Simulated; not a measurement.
**LiTiO2 in a distorted alpha-NaFeO2 structure: screened interactions by constrained RPA**

Aim: the screened on-site interactions of Ti in LiTiO2 in a distorted alpha-NaFeO2 structure, for one or more choices of the target bands.

Program: an electronic-structure code. Level of theory: PBE, without spin polarisation; plane waves, no spin–orbit coupling. Results are calculated unless marked as measured.

## Step 1: Set-up

It takes space group C2/m (No. 12, monoclinic). The conventional cell has a = 5.077 Å, b = 2.970 Å, c = 5.157 Å, α = 90.00°, β = 109.37°, γ = 90.00°. Li has 6 O at 2.11 to 2.13 Å nearest. Nearest to Ti lie 6 O at 2.06 to 2.07 Å. Nearest to O lie 3 Ti at 2.06 to 2.07 Å and 3 Li at 2.11 to 2.13 Å. alpha-NaFeO2 prototype, lattice guessed from radii. Farther neighbours and most contacts between anions are not listed.

Coordinates:

```cif
data_structure
_symmetry_space_group_name_H-M 'C2/m'
_symmetry_Int_Tables_number 12
_cell_length_a 5.0774
_cell_length_b 2.9702
_cell_length_c 5.1566
_cell_angle_alpha 90.000
_cell_angle_beta 109.367
_cell_angle_gamma 90.000
_cell_volume 73.36
loop_
_atom_site_label
_atom_site_type_symbol
_atom_site_symmetry_multiplicity
_atom_site_Wyckoff_symbol
_atom_site_fract_x
_atom_site_fract_y
_atom_site_fract_z
_atom_site_occupancy
Li1 Li 2 a 0.00000 0.00000 0.00000 1
Ti1 Ti 2 d 0.50000 0.00000 0.50000 1
O1 O 4 i 0.25659 0.50000 0.26160 1
```

This cell was built for the study (alpha-NaFeO2 prototype, lattice guessed from radii), not taken from an experiment; the compound need not form in this structure.

The cell was relaxed beforehand under PBE with U = 1.95 eV on Ti d, ortho-atomic projectors, D3(BJ) dispersion, from parallel moments.

## Step 2: The self-consistent run

Constrained RPA removes the screening that the model will treat itself, so the target bands must be set apart from the rest. This run gives the bands on the mesh of the screening.

The input, input.yaml:

```yaml
crystal:
  lattice:
    - [1.473347057, 0.85063732, 4.867898191]
    - [-1.467756318, 0.867433926, 4.863311636]
    - [0.017341657, -1.704831222, 4.863311636]
  atoms:
    - { symbol: Li, position: [0.0, 0.0, 0.0] }
    - { symbol: Ti, position: [0.5, 0.5, 0.5] }
    - { symbol: O, position: [0.251587361, 0.24340848, 0.24340848] }
    - { symbol: O, position: [0.748412639, 0.75659152, 0.75659152] }
kpoints:
  mp_grid: { grid: [6, 6, 6] }
hamiltonian:
  xc: pbe
scf:
  occupations: { method: fermi_dirac, width: 0.1 }
  n_extra_bands: 16
output:
  eigenvalues: true
  hubbard:
    sites: [{ species: Ti, l: d }, { species: O, l: p }]
    band_weights: true
  write_density: true
  write_potential: true
  elf: true
  volumetric_format: npy
magnetization:
  spin_polarized: false
```

Launch:

```sh
> dft run input.yaml --threads 4 --pin off --max-ram 8192MiB --backend cpu --events-out ev --progress --plain --runs-dir out
```

Numbers of over 12 decimals in the logs are rounded to 6 here.

Output:

```text
basis.fft_grid_basis auto: the FFT boxes are laid along the combinations [[1, -1, 0], [0, 1, 0], [-1, 0, 1]] of the cell's own vectors, 2.941, 5.153 and 2.941 Å long. The dense box has 20×36×20 points. Along the cell's own vectors, as sized, it would have 36×36×36, 3.24 times as many. Of the 4 symmetry operations that the crystal satisfies within crystal.symmetry.tolerance (time reversal apart; of a slab, those that  [...]
scf.n_extra_bands = 16 over 14 filled bands (N_el = 27.0): the run solves 30 bands
Engine: dft, x86_64-unknown-linux-gnu
Pseudopotentials: kind: paw
Pseudopotential: Li, paw, valence charge 3, recommended cutoff 420 eV (normal), Li.paw
Pseudopotential: Ti, paw, valence charge 12, recommended cutoff 420 eV (normal), Ti.paw
Pseudopotential: O, paw, valence charge 6, recommended cutoff 420 eV (normal), O.paw
Functional definition: PBE
  parameter kappa = 0.804
  parameter beta = 0.066725
  exchange = pbe_x(kappa = kappa, mu = beta*pi^2/3)
  correlation = pbe_c(beta = beta)
Crystal: 4 atoms, lattice volume = 36.682 Å³
Basis set: ecut = 420 eV, 703 PW (Γ), FFT grids on a1−a2, a2, −a1+a3
Bands: 30, of which v1, the nominal top of the filled ones, is band 14 counted from 1 (13 counted from 0)
Symmetry: 4 space group operations
Space group: C2/m (ITA 12), of the structure as read, at distance tolerance 3.3e-5 Å
k-points: 68 of 216
Non-local potential: Li, projectors of the file, l = 0: 3, l = 1: 2, l = 2: 1
Non-local potential: Ti, projectors of the file, l = 0: 3, l = 1: 2, l = 2: 3, l = 3: 1
Non-local potential: O, projectors of the file, l = 0: 2, l = 1: 2, l = 2: 1
PAW form: soft (Blöchl's): semilocal exchange-correlation on the pseudo side does not see the compensation charge
PAW one-centre angular grid: Li, 110 points (default); XC on 64 Gauss nodes
PAW one-centre angular grid: Ti, 590 points (default); XC on 64 Gauss nodes
PAW one-centre angular grid: O, 110 points (default); XC on 64 Gauss nodes
Initial density: superposition of atomic densities (neutral atoms: chi_scale 0, normalization atom), corrected by the library's trained network
Initial wavefunctions: pseudopotential atomic-orbital guess
Functional: x = pbe(κ = 0.804, μ = 0.219515), c = pbe(β = 0.066725)
SCF iter   1: F=—  HF=-3844.715336 eV  |F-HF|=—  |Δ(HF+E_count)|=         —  Δρ=3.21e-3  dr2=2.50e-3  ethr=1.77e-3  ⟨swp⟩=5.0  Hψ=9157  notcnv=0  defer=133
preconditioner: auto → Kerker (q_TF=auto, 2.592 Å⁻¹)  [metal: Δε(μ)=0.014 eV  Ē_g=20.314 eV  σ=0.100 eV  W_gap=0.03  n_scr=10 (ndim 8)  ℏωp=25.3 eV  f_vac=0.000  D(μ)=2.40/eV (n_scr^D=28)]
SCF iter   2: F=—  HF=-3844.714831 eV  |F-HF|=—  |Δ(HF+E_count)|=   5.05e-4  Δρ=1.62e-3  dr2=9.69e-4  ethr=9.26e-6  ⟨swp⟩=1.0  Hψ=2592  notcnv=0  defer=161
SCF iter   3: F=—  HF=-3844.714767 eV  |F-HF|=—  |Δ(HF+E_count)|=   6.45e-5  Δρ=2.72e-4  dr2=1.01e-4  ethr=3.59e-6  ⟨swp⟩=2.5  Hψ=2041  notcnv=0  defer=161
SCF iter   4: F=—  HF=-3844.714741 eV  |F-HF|=—  |Δ(HF+E_count)|=   2.57e-5  Δρ=1.22e-4  dr2=1.14e-5  ethr=3.73e-7  ⟨swp⟩=2.1  Hψ=1930  notcnv=0  defer=161
SCF iter   5: F=—  HF=-3844.714739 eV  |F-HF|=—  |Δ(HF+E_count)|=   2.00e-6  Δρ=4.20e-5  dr2=8.51e-7  ethr=4.21e-8  ⟨swp⟩=2.2  Hψ=1868  notcnv=0  defer=161
SCF iter   6: F=-3844.714739 eV  HF=-3844.714739 eV  |F-HF|=5.49e-9  |Δ(HF+E_count)|=   1.19e-7  Δρ=1.11e-5  dr2=4.43e-8  ethr=3.70e-10  ⟨swp⟩=6.1  Hψ=8351  notcnv=0
SCF 1 converged in 6 iterations: F = -3844.714739 eV  dr2 = 4.43e-8
[...]
SCF converged after 6 iterations
Free energy (F): -3844.714739 eV
Harris-Foulkes:  -3844.714739 eV  (|F-HF|=5.49e-9)
Internal energy: -3844.638907 eV  (E = F + TS)
E sigma→0 (E₀):  -3844.676823 eV
Entropy (-TS):   -0.075832 eV (-18.958 meV/atom)
Fermi energy:    11.823342 eV
--- Per-component energies (eV) ---
  E_band       = -245.147676
  E_kinetic    = 648.405811
  E_local      = -1692.453629  (includes V_loc(G=0)·N_el)
  E_nonlocal   = 69.145194
  E_hartree    = 655.517743
  E_xc         = -258.360666
  E_vxc        = -327.612460  (∫ρ·V_xc dr)
  E_paw        = -1384.060492  (= ΣΔE_a)
  E_vpaw       = -253.675871  (= ΣTr[D̂ρ^β])
  E_aug_tail   = 0.004940  (compensation charges beyond the density's cutoff)
  E_ewald      = -1882.837808
  E_smearing   = -0.075832  (= −TS)
  E_closure    = 0.000000  (closes the sum)
  Σ components = -3844.714739   (vs F -3844.714739, Δ=0.00e0)
--- Band table (eV; the first three rows and the last of 68) ---
  k-point 0: bands = [... 10 lower, 7.9559, 8.0728, 8.1364, 11.9821, 12.1138, 12.6560, 14.8183, 14.8725, ... 12 higher]
  k-point 1: bands = [... 10 lower, 6.9182, 7.7639, 7.9724, 11.8988, 12.5126, 12.8146, 14.4639, 14.8562, ... 12 higher]
  k-point 2: bands = [... 10 lower, 6.1234, 7.2313, 7.4608, 11.5214, 13.1684, 13.3340, 14.7088, 15.0024, ... 12 higher]
  k-point 67: bands = [... 10 lower, 6.3441, 7.9721, 8.0433, 12.0074, 12.1377, 12.6079, 14.7810, 14.8421, ... 12 higher]
--- Occupation matrices: 3 shells (Löwdin-built; ε = 2.00e-2, provisional) ---
  Ti1 d_3D: site group C2h (2/m)
  Ti1 d_3D -      Tr n = 1.2976  λ = 0.237 0.242 0.260 0.278 0.281  [5× z2 0.20 (T2g 0.60) Ag(0.60)]
  O2 p_2P: site group Cs (m)
  O2 p_2P -      Tr n = 2.5309  λ = 0.840 0.841 0.850  [3× z 0.33 (T1u 1.00) A'(0.67)]
  O3 p_2P: site group Cs (m)
  O3 p_2P -      Tr n = 2.5309  λ = 0.840 0.841 0.850  [3× z 0.33 (T1u 1.00) A'(0.67)]
  Tr n, λ and their labels are of the run-group-symmetrised matrices; stabiliser: 8 of 8 elements of G0×{1,Θ} (closed), max defect 5.2e-16 at τ = 4.2e-3
```

It took 1.5 s on 4 threads of Intel Xeon at 2.70GHz, shared host; peak memory 0.41 GiB.

Groups of bands that stay apart from their neighbours at every point of the mesh, lie near the Fermi energy and have the count of the wanted orbitals are tried as targets.

Valence density in the ac plane of the conventional cell at fractional y = 0.000, with atoms of Li and Ti and O within 0.2 Å of it. It is the smooth field of the valence electrons, not physical close to the nuclei.

Ten even steps from '_' (0.05 × 1e0 e/Å³) to '@' (9.64 × 1e0 e/Å³), each cell a mean:
```
==________________________==
______....__________________
____..====..________________
____==##++..________________
__..--==::____....__________
____....____--**==..________
__________::%%@@**..________
__________--%%%%--__________
__________..--::____..::..__
__________________::++++::__
__________________--**++..__
__________________::--..____
..__________________________
##::______________________==
```
Columns run along a (5.1 Å), rows up along c (5.2 Å), edges of the conventional cell, whose origin can differ from the input's. Atoms in or near the plane, at fractional coordinates: Li at (0.00, 0.00), Ti at (0.50, 0.50), O at (0.76, 0.26), O at (0.24, 0.74).

ELF in the ac plane of the conventional cell at fractional y = 0.000, with atoms of Li and Ti and O within 0.2 Å of it. It is the smooth field of the valence electrons, not physical close to the nuclei.

Ten even steps from '0' (0.03) to '9' (0.97), each cell a mean:
```
82145420000028
12678751000002
15877851000000
37746730000000
47767423310001
35764245530011
13431431531221
11102533423553
20001454247775
10000121476676
00000002775674
00000003788861
53000002577522
95001100233118
```
Columns run along a (5.1 Å), rows up along c (5.2 Å), edges of the conventional cell, whose origin can differ from the input's. Atoms in or near the plane, at fractional coordinates: Li at (0.00, 0.00), Ti at (0.50, 0.50), O at (0.76, 0.26), O at (0.24, 0.74).

## Step 3: Target: d shell, bands v1 to c4 (loose bound)

The whole shell is the model, so no transition inside it screens. The screening is solved for all empty bands at once, to a loose bound.

input.yaml: that of step 2 with these lines changed.

```diff
@@ -19,9 +19,7 @@
   eigenvalues: true
-  hubbard:
-    sites: [{ species: Ti, l: d }, { species: O, l: p }]
-    band_weights: true
-  write_density: true
-  write_potential: true
-  elf: true
-  volumetric_format: npy
+  crpa:
+    kmesh: [6, 6, 6]
+    target_bands: [v1, c4]
+    projections: [{ species: Ti, l: d }]
+    accuracy: low
 magnetization:
```

Output:

```text
[...]
Crystal: 4 atoms, lattice volume = 36.682 Å³
Basis set: ecut = 420 eV, 703 PW (Γ)
Bands: 30, of which v1, the nominal top of the filled ones, is band 14 counted from 1 (13 counted from 0)
Symmetry: 4 space group operations
[...]
k-points: 68 of 216
[...]
SCF iter   1: F=—  HF=-3844.715245 eV  |F-HF|=—  |Δ(HF+E_count)|=         —  Δρ=3.20e-3  dr2=2.49e-3  ethr=1.77e-3  ⟨swp⟩=5.0  Hψ=9163  notcnv=0  defer=134
[...]
SCF iter   6: F=-3844.714674 eV  HF=-3844.714674 eV  |F-HF|=2.01e-9  |Δ(HF+E_count)|=   1.12e-7  Δρ=1.07e-5  dr2=3.88e-8  ethr=3.70e-10  ⟨swp⟩=6.2  Hψ=8371  notcnv=0
SCF 1 converged in 6 iterations: F = -3844.714674 eV  dr2 = 3.88e-8
[...]
NSCF: frozen V_eff on 68 k-points
[...]
cRPA screening: q 1/216
cRPA screening: q 2/216
cRPA screening: q 6/216 (q-point 3)
cRPA screening: q 10/216 (q-point 4)
cRPA screening: q 12/216 (q-point 8)
cRPA screening: q 14/216 (q-point 9)
cRPA screening: q 18/216 (q-point 10)
cRPA screening: q 22/216 (q-point 11)
cRPA screening: q 26/216 (q-point 12)
cRPA screening: q 28/216 (q-point 15)
[...]
cRPA screening: q 37/216
[...]
cRPA screening: q 208/216 (q-point 123)
cRPA screening: q 210/216 (q-point 124)
cRPA screening: q 214/216 (q-point 125)
cRPA screening: q 216/216 (q-point 130)
SCF converged after 6 iterations
Free energy (F): -3844.714674 eV
[...]
Internal energy: -3844.638842 eV  (E = F + TS)
E sigma→0 (E₀):  -3844.676758 eV
Entropy (-TS):   -0.075832 eV (-18.958 meV/atom)
Fermi energy:    11.823300 eV
[...]
--- Band table (eV; the first three rows and the last of 68) ---
  k-point 0: bands = [... 10 lower, 7.9559, 8.0727, 8.1363, 11.9820, 12.1137, 12.6560, 14.8182, 14.8725, ... 12 higher]
  k-point 1: bands = [... 10 lower, 6.9181, 7.7638, 7.9724, 11.8988, 12.5126, 12.8146, 14.4638, 14.8561, ... 12 higher]
  k-point 2: bands = [... 10 lower, 6.1233, 7.2312, 7.4607, 11.5213, 13.1684, 13.3340, 14.7087, 15.0023, ... 12 higher]
  k-point 67: bands = [... 10 lower, 6.3440, 7.9720, 8.0433, 12.0073, 12.1377, 12.6079, 14.7809, 14.8420, ... 12 higher]
--- cRPA (band scheme, projected local orbitals): target bands 14..18 (1-based), 5 Wannier function(s), 6×6×6 mesh, 36 bands' worth read of 41 solved, ecut_chi 136.0 eV, v(q+G=0) probe_charge, pair densities all_electron ---
  χ-basis size per q: N_G = 126..139
  window electrons = 1.0000, filled by tetrahedron_uncorrected; constrained ε̄⁻¹(q = 0, 0) head = 0.242281; min gauge Gram eig = 0.6552
  Kanamori averages over each shell's own Wannier functions (sites counted from 0, functions from 1):
    Site 1, 3D, 5 of 5 d orbitals (Wannier functions 1, 2, 3, 4, 5; wannier90's mr 1, 2, 3, 4, 5):
      screened: U = 4.5062 eV, U' = 3.6888 eV, J = 0.4104 eV
      screened d-shell averages: U_bar = F0 = 3.8523 eV, J_bar = 0.5739 eV
      screened, to within: U = 7.1e-2 eV, U' = 7.1e-2 eV, J = 5.8e-3 eV
      screened d-shell averages, to within: U_bar = 6.2e-2 eV, J_bar = 8.0e-3 eV
      bare: V = 15.8390 eV, V' = 14.7846 eV, J = 0.5353 eV
      bare d-shell averages: V_bar = F0 = 14.9955 eV, J_bar = 0.7462 eV
  Hermiticity witness max|P − P†| over intra, direct and exchange elements: 7.11e-15 eV (screened), 3.55e-15 eV (bare)
  Reality witness max|Im| over intra, direct and exchange elements: 6.53e-18 eV (screened), 1.67e-17 eV (bare)
```

The job ended after 29 min (4 threads; peak memory 0.64 GiB).

On average 81 % of these bands' weight lies on the d shell and 14 % on ligand p.

crpa.toml:

```text
format = "dft-crpa/5"
scheme = "band"
gauge = "projected_orbitals"
pair_densities = "all_electron"
channels = "unpolarised"
target_bands = [14, 18] # 1-based inclusive; [v1, c4]
n_wann = 5
kmesh = [6, 6, 6]
coulomb_singularity = "probe_charge" # how the value at q + G = 0 is made
n_bands = 36 # of the sum over states
n_bands_solved = 41 # n_bands and the guard bands above it
multiplets_cut = [] # where n_bands ends inside a multiplet, whose members the sum reads at an even weight
ecut_chi_ev = 136.0 # of the sum over states
n_g_chi_min = 126 # of the sum over states
n_g_chi_max = 139 # of the sum over states
occupation_method = "tetrahedron_uncorrected" # the fill of the pass's bands
window_electrons = 1.0000000000000004
eps_inv_head = 0.24228066603654358 # over all bands where the run has bounds, under no bound itself
head_ev = 0.3958447567360076 # what the value at q + G = 0 adds to the screened u_ev, u_prime_ev and u_bar_ev
gauge_min_gram_eig = 0.6552216983021686
accuracy = "low"
bounded_pairs = "on_site"
relative_bound_asked = 0.05 # of a bounded pair's interaction with itself less a negative term about q + G = 0
relative_bound = 0.03111716964962629 # the widest that a transfer ended at; inf where a lower bound tells none
atom_cut_share = 0.012189836341573194 # the most of relative_bound that the cut of the atoms' weakest response takes off q + G = 0
n_iterations_per_q = [1, 1, 1, 1, 1, 1, 1, 1, 1, 1, 1, 1, 1, 1, 1, 1, 1, 1, 1, 1, 1, 1, 1, 1, 1, 1, 1, 1, 1, 1, 1, 1, 1, 1, 1, 1, 1, 1, 1, 1, 1, 1, 1, 1, 1, 1, 1, 1, 1, 1, 1, 1, 1, 1, 1, 1, 1, 1, 1, 1, 1, 1, 1, 1, 1, 1, 1, 1, 1, 1, 1, 1, 1, 1, 1, 1, 1, 1, 1, 1, 1, 1, 1, 1, 1, 1, 1, 1, 1, 1, 1, 1, 1, 1, 1, 1, 1, 1, 1, 1, 1, 1, 1, 1, 1, 1, 1, 1, 1, 1, 1, 1, 1, 1, 1, 1, 1, 1, 1, 1, 1, 1, 1, 1, 1, 1, 1, 1, 1, 1, 1, 1, 1, 1, 1, 1, 1, 1, 1, 1, 1, 1, 1, 1, 1, 1, 1, 1, 1, 1, 1, 1, 1, 1, 1, 1, 1, 1, 1, 1, 1, 1, 1, 1, 1, 1, 1, 1, 1, 1, 1, 1, 1, 1, 1, 1, 1, 1, 1, 1, 1, 1, 1, 1, 1, 1, 1, 1, 1, 1, 1, 1, 1, 1, 1, 1, 1, 1, 1, 1, 1, 1, 1, 1, 1, 1, 1, 1, 1, 1, 1, 1, 1, 1, 1, 1] # Sternheimer iterations of each transfer, or of the one that it is turned from
solved_q = [0, 1, 2, 3, 7, 8, 9, 10, 11, 14, 15, 16, 21, 36, 37, 38, 39, 40, 41, 43, 44, 45, 46, 47, 50, 51, 52, 53, 57, 58, 59, 64, 65, 71, 72, 73, 74, 75, 76, 77, 79, 80, 81, 82, 83, 86, 87, 88, 89, 93, 94, 95, 100, 101, 107, 108, 109, 110, 111, 115, 116, 117, 118, 119, 122, 123, 124, 129] # counted from 0 in that order: the transfers that were solved themselves
n_responses = 12040 # of points of the mesh and spins, over the transfers in solved_q
omitted_band_gap_ev = 27.320772264846056 # the levels above the bands read over the highest of their spin channel that holds electrons, at the least
largest_band_residual_ev = 1.1855269284499869e-6
dielectric_floor = 0.9863692370627772 # under the dielectric matrices' eigenvalues off q + G = 0

[[shells]]
site = 1 # counted from 0, as a deck's `site` is
l = "d"
label = "3D" # of the pseudo-atomic shell
wannier_functions = [1, 2, 3, 4, 5] # counted from 1, as the tensor files' indices are
mr = [1, 2, 3, 4, 5] # each function's real harmonic by wannier90's number, 1 to 2l+1, in the order of wannier_functions

[shells.screened]
u_ev = 4.506213210736041
u_prime_ev = 3.688792305898508
j_ev = 0.4103721921356153
u_bar_ev = 3.852276486866015
j_bar_ev = 0.5738563731031219

[shells.screened_half_width]
u_ev = 0.07028947389364922
u_prime_ev = 0.07025949879431173
j_ev = 0.0057515111659105335
u_bar_ev = 0.06164962417710747
j_bar_ev = 0.00791147359504597

[shells.bare]
v_ev = 15.838992758463693
v_prime_ev = 14.784586862903044
j_ev = 0.5353440706118466
v_bar_ev = 14.995468042015172
j_bar_ev = 0.7462252497239764
```

```csv
shell,U (eV),U′ (eV),J (eV),bare U (eV),bare J (eV)
Ti2 d,4.51,3.69,0.41,15.84,0.54
```

(Continued in part 2 of 2.)

[Logs and program files are shortened in this print: banners, set-up blocks, solver, clock and traceback lines can be left out without a mark of their own.]

[Logs are printed without paths, hosts, clocks, repeated set-up lines and the standing remarks that a program may print on its own settings, such as how far it seeks lower states.]

[Hosts, paths, dates, database ids (printed as entryN), source tags and the programs' standing remarks are cut or masked in the printed files.]

[Where a cell is said to come from a database of computed structures, the database is the Materials Project.]
